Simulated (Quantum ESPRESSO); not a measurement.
Records of electronic-structure calculations.

```xyz
8
Lattice="2.290 0.000 0.000 1.145 1.983 0.000 0.000 0.000 27.560" Properties=species:S:1:pos:R:3 subject="Work function and surface energy of Be(0001) against thickness" method="plane-wave DFT, PBE, GBRV ultrasoft pseudopotentials (and 1 further level or step)" program="Quantum ESPRESSO 7.5" settings_of_one_run="cutoff 40 Ry, smearing, Marzari-Vanderbilt smearing, smearing width 0.02 Ry, SCF threshold 1.00e-7, metal on, maxstep 100, builder hcp0001, a 2.29, (2, 4, 6, 8) layers, vacuum 7.5, k 12, k2 12, c 3.58843, gbrv-pbe-1.5 potentials, 12×12×1 k-mesh, assume isolated esm, esm bc bc1" cost="2 runs, 4.2 min in all on 2 MPI ranks of Arm Neoverse V2, shared host (the runs of this entry)" notes="The slabs are cut from the bulk at the tabulated lattice constant and not relaxed; the surface energy comes from a straight line through the energies of all but the thinnest slab." work_function_of_the_thickest_slab_pbe_gbrv_ultrasoft="5.33 eV" unrelaxed_surface_energy_pbe_gbrv_ultrasoft="1.93 J/m²" work_function_of_the_thickest_slab_pbe_sg15_norm_conserving="5.34 eV" unrelaxed_surface_energy_pbe_sg15_norm_conserving="1.93 J/m²"
Be    2.290    1.322    7.500
Be    0.000    0.000    9.294
Be    2.290    1.322   11.088
Be    0.000    0.000   12.883
Be    2.290    1.322   14.677
Be    0.000    0.000   16.471
Be    2.290    1.322   18.265
Be    0.000    0.000   20.060
```

[Logs are printed without paths, hosts, clocks, repeated set-up lines and the standing remarks that a program may print on its own settings, such as how far it seeks lower states.]

[Hosts, paths, dates, database ids (printed as entryN), source tags and the programs' standing remarks are cut or masked in the printed files.]

[Maps of the electrostatic potential energy from the unnamed code leave out the sawtooth potential of an applied field or a dipole correction, so their vacuum need not be flat; planar profiles and work functions include it.]
